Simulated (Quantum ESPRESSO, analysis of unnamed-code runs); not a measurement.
Records of electronic-structure calculations. Some values are withheld and marked by numbers in brackets.

## KBr (Fm-3m):Mg_K (+1), modes by finite differences (Quantum ESPRESSO)

The cell holds 64 atoms: 31 K, 32 Br and 1 Mg. Its edges and angles: a = 13.343 Å, b = 13.343 Å, c = 13.343 Å, α = 90.0°, β = 90.0°, γ = 90.0°. It derives from KBr. Nearest the centre at fractional (0.500, 0.500, 0.500): Mg57 at 0.01 Å, Br63 at 2.78 Å, Br31 at 2.78 Å, Br46 at 2.78 Å, Br62 at 2.79 Å, Br53 at 2.79 Å, Br61 at 2.80 Å, K50 at 4.70 Å. The cell carries charge +1.

* method: Quantum ESPRESSO plane-wave DFT, PBE, GBRV 1.5 PBE potentials; relaxation of all atoms of a defect supercell at fixed charge in a uniform background (and 2 further levels or steps)
* program: Quantum ESPRESSO 7.5 and analysis of the unnamed code runs 0.2.0
* settings of one run: cutoff 612.256 eV, 264 bands, valence Br: 7.0, K: 9.0, Mg: 10.0 e, potential kinds Br: us, K: us, Mg: us
* cost: 43 runs, 3.1 h in all on 4 MPI ranks of Arm Neoverse V1, shared host (the runs of this entry)
* notes: Limits: harmonic modes at zero temperature, one cell at the zone centre, and PBE’s own bond lengths, which move frequencies by a few per cent; hydrogen in a bridge or a short hydrogen bond is strongly anharmonic, and modes on the outer displaced atoms depend on the cut.
* atoms displaced: 7
* highest modes: [2]
* highest mode lies on: [1]

Fill in the bracketed values.

[1] highest mode lies on (K31MgBr32 (Mg_K)): Mg57, share 0.95. The highest mode lies at 181 cm⁻¹, with a share of 0.95 on Mg57.
[2] highest modes (K31MgBr32 (Mg_K)): 181, 179, 174, 110 cm⁻¹. The highest mode lies at 181 cm⁻¹, with a share of 0.95 on Mg57.

[Hosts, paths, dates, database ids (printed as entryN), source tags and the programs' standing remarks are cut or masked in the printed files.]
